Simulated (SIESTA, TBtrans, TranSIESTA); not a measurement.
**Transport through C6 chain between two Ta chains (relaxed at zero bias, lead layers held)**

Which level of theory is enough for the transmission of C6 chain between two Ta chains (relaxed at zero bias, lead layers held)? The current runs along the third cell vector; the first and last atoms are layers of the leads.

Main program and level: SIESTA 5.4.2, TranSIESTA 5.4.2 and TBtrans 5.4.2; PBE, numerical atomic orbitals (DZP), PseudoDojo norm-conserving files converted to PSML; other levels are named step by step, in the first sound run; inputs show where later runs differ.

## (1) Starting point

The cell holds 18 atoms: 12 Ta and 6 C. Its edges and angles: a = 9.000 Å, b = 9.000 Å, c = 36.261 Å, α = 90.0°, β = 90.0°, γ = 90.0°. Regions: left electrode layer, 4 atoms (4 Ta); scattering region, 10 atoms (4 Ta and 6 C); right electrode layer, 4 atoms (4 Ta). Vacuum lies along a and b. The structure's axis is c.

## (2) Relaxation with the leads held

Contact distances set the coupling to the leads, so they are relaxed before any transport step; the lead layers are held so that they stay copies of the electrode cell.

The input, RELAX.fdf:

```
SystemLabel RELAX
NumberOfAtoms 18
NumberOfSpecies 2
%block ChemicalSpeciesLabel
  1 73 Ta
  2 6 C
%endblock ChemicalSpeciesLabel
LatticeConstant 1.0 Ang
%block LatticeVectors
  9.000000 0.000000 0.000000
  0.000000 9.000000 0.000000
  0.000000 0.000000 36.261000
%endblock LatticeVectors
AtomicCoordinatesFormat Ang
%block AtomicCoordinatesAndAtomicSpecies
  4.500000 4.500000 1.200000 1
  4.500000 4.500000 3.600000 1
  4.500000 4.500000 6.000000 1
  4.500000 4.500000 8.400000 1
  4.500000 4.500000 10.800000 1
  4.500000 4.500000 13.200000 1
  4.500000 4.500000 14.945500 2
  4.500000 4.500000 16.175500 2
  4.500000 4.500000 17.515500 2
  4.500000 4.500000 18.745500 2
  4.500000 4.500000 20.085500 2
  4.500000 4.500000 21.315500 2
  4.500000 4.500000 23.061000 1
  4.500000 4.500000 25.461000 1
  4.500000 4.500000 27.861000 1
  4.500000 4.500000 30.261000 1
  4.500000 4.500000 32.661000 1
  4.500000 4.500000 35.061000 1
%endblock AtomicCoordinatesAndAtomicSpecies
XC.Functional GGA
XC.Authors PBE
PAO.BasisSize DZP
PAO.EnergyShift 0.01 Ry
PAO.SplitNorm 0.15
Mesh.Cutoff 300 Ry
ElectronicTemperature 800 K
Spin non-polarized
MaxSCFIterations 100
SCF.MustConverge false
SCF.DM.Tolerance 0.0002
SCF.H.Tolerance 0.002 eV
SCF.Mixer.Method Pulay
SCF.Mixer.Weight 0.1
SCF.Mixer.History 10
WriteMullikenPop 1
%block kgrid.MonkhorstPack
  1 0 0 0.0
  0 1 0 0.0
  0 0 3 0.0
%endblock kgrid.MonkhorstPack
MD.TypeOfRun Broyden
MD.Steps 40
MD.MaxForceTol 0.05 eV/Ang
MD.MaxDispl 0.15 Ang
Geometry.Must.Converge false
WriteForces true
WriteMDXmol true
%block Geometry.Constraints
  atom [1 -- 4]
  atom [15 -- 18]
%endblock Geometry.Constraints
```

Run with:

```sh
$ OMP_NUM_THREADS=1 mpirun -n 4 siesta RELAX.fdf > relax.out
```

What it wrote:

```text
[set-up: chosen lines alone; mixer, timer, moment and ruler lines and repeats of a warning are left out throughout]
                           *  WELCOME TO SIESTA  *
reinit: Reading from file RELAX.fdf
reinit: System Label: RELAX
Semicore shell(s) with  8 electrons included in the valence for Ta
%block PAO.Basis                 # Define Basis set
# WARNING: This information might be incomplete!
Ta                    5                    # Species label, number of l-shells
 n=5   0   1                         # n, l, Nzeta
   2.856
   1.000
 n=6   0   2                         # n, l, Nzeta
   6.776      5.012
   1.000      1.000
 n=5   1   1                         # n, l, Nzeta
   3.407
   1.000
 n=6   1   1                         # n, l, Nzeta
   6.776
   1.000
 n=5   2   2                         # n, l, Nzeta
   6.057      4.231
   1.000      1.000
C                     2                    # Species label, number of l-shells
 n=2   0   2                         # n, l, Nzeta
   4.484      3.048
   1.000      1.000
 n=2   1   2 P   1                   # n, l, Nzeta, Polarization, NzetaPol
   5.436      3.692
   1.000      1.000
%endblock PAO.Basis
siesta: System type = chain
initatomlists: Number of atoms, orbitals, and projectors:     18   306   432
redata: Spin configuration                          = none
redata: Mesh Cutoff                                 =   300.0000 Ry
redata: Max. number of SCF Iter                     =      100
Total number of electrons:   180.000000
siesta: k-grid: Number of k-points = 2
  [ 1 -- 4 ]
  [ 15 -- 18 ]
                        Begin Broyden opt. move =      0
Attempting to read DM from file... Failed...
InitMesh: MESH = 96 x 96 x 384 = 3538944
InitMesh: Mesh cutoff (required, used) =   300.000   309.945 Ry
[...]
iscf     Eharris(eV)        E_KS(eV)     FreeEng(eV)     dDmax    Ef(eV) dHmax(eV)
   scf:    1   -21584.968594   -21965.974125   -21966.490648  1.931476 -1.801689 57.409979
   scf:    2   -19100.405144   -21267.749243   -21268.083918  2.020240 -3.291982103.116149
   scf:    3   -20183.476138   -21816.933883   -21817.124413  1.680265 -2.689932 71.319215
   scf:    4   -22126.761088   -22143.939675   -22144.561066  1.356669 -2.640124  7.661760
   scf:    5   -22058.996313   -22122.178031   -22122.925893  0.465312 -2.870225 16.961794
   scf:    6   -22154.979204   -22147.959266   -22148.661224  0.285366 -2.859001  4.755134
   scf:    7   -22149.946760   -22149.123725   -22149.838447  0.070516 -3.040609  3.546249
   scf:    8   -22143.234768   -22148.356478   -22149.038531  0.154390 -3.207455  3.985095
   scf:    9   -22120.116275   -22142.579139   -22143.309120  0.313426 -3.273925  9.169101
   scf:   10   -22142.968099   -22142.794930   -22143.528341  0.016722 -3.276388  8.891773
   scf:   11   -22147.256441   -22149.722998   -22150.428328  0.191130 -3.277359  2.917705
   scf:   12   -22142.259118   -22146.992147   -22147.662121  0.122963 -3.280600  6.332659
[... 368 or more further cycles, with the geometry moves between them ...]
   scf:   10   -22152.637310   -22152.637259   -22153.274422  0.000525 -3.301269  0.002676
   scf:   11   -22152.637297   -22152.637279   -22153.274422  0.000114 -3.301265  0.004801
   scf:   12   -22152.637245   -22152.637262   -22153.274423  0.000106 -3.301248  0.000549
SCF Convergence by DM+H criterion
max |DM_out - DM_in|         :     0.0001055658
max |H_out - H_in|      (eV) :     0.0005487466
SCF cycle converged after 12 iterations
[...]
siesta: E_KS(eV) =           -22152.6373
[...]
Max    0.063893    constrained
[...]
Begin Broyden opt. move =     21
[...]
InitMesh: MESH = 96 x 96 x 384 = 3538944
InitMesh: Mesh cutoff (required, used) =   300.000   309.945 Ry
[...]
iscf     Eharris(eV)        E_KS(eV)     FreeEng(eV)     dDmax    Ef(eV) dHmax(eV)
   scf:    1   -22152.608616   -22152.632146   -22153.269857  0.003144 -3.300434  0.225646
   scf:    2   -22042.440105   -22116.056325   -22116.650251  0.304488 -3.316938 20.947605
   scf:    3   -22152.624287   -22152.635885   -22153.272854  0.304155 -3.301174  0.147818
   scf:    4   -22152.632559   -22152.635791   -22153.272916  0.002587 -3.301174  0.167006
   scf:    5   -22152.636700   -22152.637028   -22153.274286  0.002131 -3.301190  0.048305
   scf:    6   -22152.636900   -22152.637051   -22153.274444  0.001186 -3.301228  0.013158
   scf:    7   -22152.637265   -22152.637163   -22153.274454  0.000311 -3.301299  0.004359
   scf:    8   -22152.637170   -22152.637169   -22153.274452  0.000148 -3.301332  0.005678
   scf:    9   -22152.637180   -22152.637176   -22153.274455  0.000127 -3.301365  0.001721
SCF Convergence by DM+H criterion
max |DM_out - DM_in|         :     0.0001274004
max |H_out - H_in|      (eV) :     0.0017206943
SCF cycle converged after 9 iterations
[...]
siesta: E_KS(eV) =           -22152.6372
[...]
Max    0.010202    constrained
[...]
outcoor: Relaxed atomic coordinates (Ang):
[...]
siesta: Final energy (eV):
siesta:  Band Struct. =   -4992.986082
siesta:       Kinetic =    6323.760089
siesta:       Hartree =   16102.447167
siesta:         Edftu =       0.000000
siesta:       Eso     =       0.000000
siesta:    Ext. field =       0.000000
siesta:         Exch. =   -4804.706709
siesta:         Corr. =    -344.455806
siesta:     Bulk bias =       0.000000
siesta:   Exch.-corr. =   -5149.162514
siesta:  Ion-electron =  -39856.991128
siesta:       Ion-ion =     427.309212
siesta:       Ekinion =       0.000000
siesta: D3 dispersion =       0.000000
siesta:         Total =  -22152.637176
siesta:         Fermi =      -3.301365
siesta: Atomic forces (eV/Ang):
siesta:      1   -0.000000    0.000000    1.658672
siesta:      2    0.000000   -0.000000   -1.706519
siesta:      3   -0.000000    0.000000    1.749593
siesta:      4    0.000000   -0.000000   -2.938575
siesta:      5    0.000000   -0.000000   -0.001276
siesta:      6   -0.000000   -0.000000    0.001378
siesta:      7   -0.000000    0.000000   -0.001856
siesta:      8    0.000000    0.000000    0.001900
siesta:      9   -0.000000    0.000000   -0.009179
siesta:     10    0.000000    0.000000    0.010202
siesta:     11    0.000000    0.000000   -0.002219
siesta:     12   -0.000000   -0.000000   -0.000213
siesta:     13    0.000000    0.000000    0.000084
siesta:     14   -0.000000   -0.000000    0.002035
siesta:     15    0.000000    0.000000    2.938314
siesta:     16   -0.000000    0.000000   -1.749897
siesta:     17    0.000000   -0.000000    1.706618
siesta:     18   -0.000000    0.000000   -1.659163
siesta: ----------------------------------------
siesta:    Tot    0.000000   -0.000000   -0.000102
[...]
WARNING: BASIS_ENTHALPY and BASIS_HARRIS_ENTHALPY files are deprecated. They will be removed in future releases.
[...]
Mulliken Atomic Populations:
Atom #   charge [q] valence [e]  Species
     1     0.001773   12.998227  Ta
     2    -0.006244   13.006244  Ta
     3     0.035645   12.964355  Ta
     4     0.029373   12.970627  Ta
     5    -0.117229   13.117229  Ta
     6     0.289838   12.710162  Ta
     7    -0.219690    4.219690  C
     8     0.018265    3.981735  C
     9    -0.031770    4.031770  C
    10    -0.031803    4.031803  C
    11     0.018258    3.981742  C
    12    -0.219660    4.219660  C
    13     0.289801   12.710199  Ta
    14    -0.117202   13.117202  Ta
    15     0.029408   12.970592  Ta
    16     0.035634   12.964366  Ta
    17    -0.006203   13.006203  Ta
    18     0.001807   12.998193  Ta
--------------------
 Total     0.000000
[...]
Job completed
Job completed
```

The job ended after 8.2 min (4 MPI ranks of Arm Neoverse V1, shared host; peak memory 1.2 GiB).

Step by step:

```
step  energy less that of the first step (eV)
   1                                   0.0000
   2                                   4.5037
   3                                  -1.8129
   4                                  -2.1486
   5                                  -2.1582
   6                                  -2.2333
   7                                  -1.2171
   8                                  -1.9013
   9                                  -2.2120
  10                                  -0.7221
  11                                  -2.1540
  12                                  -2.0341
  13                                  -2.2061
  14                                  -2.1488
  15                                  -1.9987
  16                                  -2.2402
  17                                  -2.2519
  18                                  -2.2540
  19                                  -2.2547
  20                                  -2.2570
  21                                  -2.2572
```

The atoms that moved most (Å):

```
atom     dx     dy      dz  length
 Ta6  0.000  0.000  -0.244   0.244
Ta13  0.000  0.000   0.244   0.244
 Ta5  0.000  0.000  -0.045   0.045
Ta14  0.000  0.000   0.045   0.045
 C12  0.000  0.000   0.033   0.033
  C7  0.000  0.000  -0.033   0.033
 C10  0.000  0.000   0.016   0.016
  C9  0.000  0.000  -0.016   0.016
```

Final coordinates:

```xyz
18
Lattice="9.0000 0.0000 0.0000 0.0000 9.0000 0.0000 0.0000 0.0000 36.2610" Properties=species:S:1:pos:R:3
Ta    4.5000    4.5000    1.2000
Ta    4.5000    4.5000    3.6000
Ta    4.5000    4.5000    6.0000
Ta    4.5000    4.5000    8.4000
Ta    4.5000    4.5000   10.7552
Ta    4.5000    4.5000   12.9561
C     4.5000    4.5000   14.9122
C     4.5000    4.5000   16.1833
C     4.5000    4.5000   17.4998
C     4.5000    4.5000   18.7612
C     4.5000    4.5000   20.0777
C     4.5000    4.5000   21.3488
Ta    4.5000    4.5000   23.3048
Ta    4.5000    4.5000   25.5057
Ta    4.5000    4.5000   27.8610
Ta    4.5000    4.5000   30.2610
Ta    4.5000    4.5000   32.6610
Ta    4.5000    4.5000   35.0610
```

Numbers from this step:

| Property | Result |
| --- | --- |
| free energy | -22153.2745 eV |
| Fermi energy | -3.301 eV |
| orbitals | 306 |
| largest force component on a free atom | 0.01020 eV/Å |
| geometry steps | 22 |

The path lists 21 of the run's 22 geometries; the energy of the last one is missing from the table. From the first geometry to the last the energy changes by -2.26 eV.

## (3) Bulk run of the lead

This step: PBE, numerical atomic orbitals (DZP), PseudoDojo norm-conserving files converted to PSML; periodic bulk run (SIESTA 5.4.2).

System of this step: principal layer of the lead. The cell holds 4 atoms: 4 Ta. Cell: a = 9.000 Å, b = 9.000 Å, c = 9.600 Å, α = 90.0°, β = 90.0°, γ = 90.0°. Vacuum lies along a and b. The structure's axis is c.

The half-infinite leads enter through self-energies, which come from the Hamiltonian of one bulk principal layer. This run also gives the lead's Fermi level, to which the junction is matched.

The input, ELEC.fdf:

```
SystemLabel ELEC
NumberOfAtoms 4
NumberOfSpecies 2
%block ChemicalSpeciesLabel
  1 73 Ta
  2 6 C
%endblock ChemicalSpeciesLabel
LatticeConstant 1.0 Ang
%block LatticeVectors
  9.000000 0.000000 0.000000
  0.000000 9.000000 0.000000
  0.000000 0.000000 9.600000
%endblock LatticeVectors
AtomicCoordinatesFormat Ang
%block AtomicCoordinatesAndAtomicSpecies
  4.500000 4.500000 1.200000 1
  4.500000 4.500000 3.600000 1
  4.500000 4.500000 6.000000 1
  4.500000 4.500000 8.400000 1
%endblock AtomicCoordinatesAndAtomicSpecies
XC.Functional GGA
XC.Authors PBE
PAO.BasisSize DZP
PAO.EnergyShift 0.01 Ry
PAO.SplitNorm 0.15
Mesh.Cutoff 300 Ry
ElectronicTemperature 300 K
Spin non-polarized
MaxSCFIterations 200
SCF.MustConverge true
SCF.DM.Tolerance 0.0001
SCF.H.Tolerance 0.001 eV
SCF.Mixer.Method Pulay
SCF.Mixer.Weight 0.1
SCF.Mixer.History 10
WriteMullikenPop 1
%block kgrid.MonkhorstPack
  1 0 0 0.0
  0 1 0 0.0
  0 0 32 0.0
%endblock kgrid.MonkhorstPack
Diag.ParallelOverK true
TS.HS.Save true
TS.DE.Save true
```

Run with:

```sh
$ OMP_NUM_THREADS=1 mpirun -n 4 siesta ELEC.fdf > dzp.lead.out
```

What it wrote:

```text
[set-up: chosen lines alone; mixer, timer, moment and ruler lines and repeats of a warning are left out throughout]
                           *  WELCOME TO SIESTA  *
reinit: Reading from file ELEC.fdf
reinit: System Label: ELEC
Semicore shell(s) with  8 electrons included in the valence for Ta
%block PAO.Basis                 # Define Basis set
# WARNING: This information might be incomplete!
Ta                    5                    # Species label, number of l-shells
 n=5   0   1                         # n, l, Nzeta
   2.856
   1.000
 n=6   0   2                         # n, l, Nzeta
   6.776      5.012
   1.000      1.000
 n=5   1   1                         # n, l, Nzeta
   3.407
   1.000
 n=6   1   1                         # n, l, Nzeta
   6.776
   1.000
 n=5   2   2                         # n, l, Nzeta
   6.057      4.231
   1.000      1.000
C                     2                    # Species label, number of l-shells
 n=2   0   2                         # n, l, Nzeta
   4.484      3.048
   1.000      1.000
 n=2   1   2 P   1                   # n, l, Nzeta, Polarization, NzetaPol
   5.436      3.692
   1.000      1.000
%endblock PAO.Basis
siesta: System type = chain
initatomlists: Number of atoms, orbitals, and projectors:      4    76   128
redata: Spin configuration                          = none
redata: Mesh Cutoff                                 =   300.0000 Ry
redata: Max. number of SCF Iter                     =      200
Total number of electrons:    52.000000
siesta: k-grid: Number of k-points = 17
Attempting to read DM from file... Failed...
InitMesh: MESH = 96 x 96 x 108 = 995328
InitMesh: Mesh cutoff (required, used) =   300.000   314.456 Ry
[...]
iscf     Eharris(eV)        E_KS(eV)     FreeEng(eV)     dDmax    Ef(eV) dHmax(eV)
   scf:    1    -7054.854850    -7057.947303    -7057.985334  0.750926 -1.674246  5.936449
   scf:    2    -7059.036678    -7058.504464    -7058.539916  0.076080 -1.920857  4.854734
   scf:    3    -7060.408520    -7059.654871    -7059.684594  0.279797 -2.973886  0.438275
   scf:    4    -7059.764471    -7059.719062    -7059.746015  0.033279 -3.110584  0.242590
   scf:    5    -7059.691335    -7059.712347    -7059.740057  0.043873 -2.943489  0.410117
   scf:    6    -7059.725885    -7059.722931    -7059.750327  0.025377 -3.049426  0.082954
   scf:    7    -7059.723730    -7059.723408    -7059.750741  0.006438 -3.026007  0.010159
   scf:    8    -7059.723434    -7059.723422    -7059.750738  0.000697 -3.024973  0.008966
   scf:    9    -7059.723402    -7059.723412    -7059.750746  0.000193 -3.025039  0.006159
mix: Pulay -- inversion failed, > SVD [rank/size] 4 / 8
   scf:   10    -7059.723342    -7059.723378    -7059.750756  0.000425 -3.025826  0.002251
   scf:   11    -7059.723365    -7059.723372    -7059.750757  0.000073 -3.025742  0.000890
SCF Convergence by DM+H criterion
max |DM_out - DM_in|         :     0.0000731552
max |H_out - H_in|      (eV) :     0.0008903299
SCF cycle converged after 11 iterations
[...]
siesta: E_KS(eV) =            -7059.7234
[...]
Max    0.000014    constrained
[...]
siesta: Final energy (eV):
siesta:  Band Struct. =   -1557.638265
siesta:       Kinetic =    1885.977694
siesta:       Hartree =    4678.323865
siesta:         Edftu =       0.000000
siesta:       Eso     =       0.000000
siesta:    Ext. field =       0.000000
siesta:         Exch. =   -1495.441575
siesta:         Corr. =    -105.247902
siesta:     Bulk bias =       0.000000
siesta:   Exch.-corr. =   -1600.689477
siesta:  Ion-electron =  -11704.845909
siesta:       Ion-ion =    -318.489544
siesta:       Ekinion =       0.000000
siesta: D3 dispersion =       0.000000
siesta:         Total =   -7059.723372
siesta:         Fermi =      -3.025742
[...]
WARNING: BASIS_ENTHALPY and BASIS_HARRIS_ENTHALPY files are deprecated. They will be removed in future releases.
[...]
Mulliken Atomic Populations:
Atom #   charge [q] valence [e]  Species
     1     0.000003   12.999997  Ta
     2     0.000003   12.999997  Ta
     3    -0.000003   13.000003  Ta
     4    -0.000003   13.000003  Ta
--------------------
 Total    -0.000000
[...]
Job completed
Job completed
```

Wall time 4.8 s (4 MPI ranks); peak memory 0.78 GiB.

Numbers from this step:

| Property | Result |
| --- | --- |
| free energy | -7059.7508 eV |
| Fermi energy | -3.026 eV |
| orbitals | 76 |
| largest coupling past the next principal layer | 0 eV |

SIESTA lists orbital radii in bohr. The longest on the lead's atoms, 6.78 bohr, is 3.59 Å, so two such orbitals overlap up to 7.17 Å; the nearest atoms of layers two apart are 12.00 Å apart. The projectors of the pseudopotentials let the Hamiltonian reach a little farther than the overlap.

The open system couples each principal layer to its neighbours alone. The stored Hamiltonian has no element past the next layer.

(Part 1 of 5 ends here.)

[Logs are printed without paths, hosts, clocks, repeated set-up lines and the standing remarks that a program may print on its own settings, such as how far it seeks lower states.]

[Hosts, paths, dates, database ids (printed as entryN), source tags and the programs' standing remarks are cut or masked in the printed files.]

[The hand estimate by Mott's formula is printed only where it lies within 25 % of the full integral.]
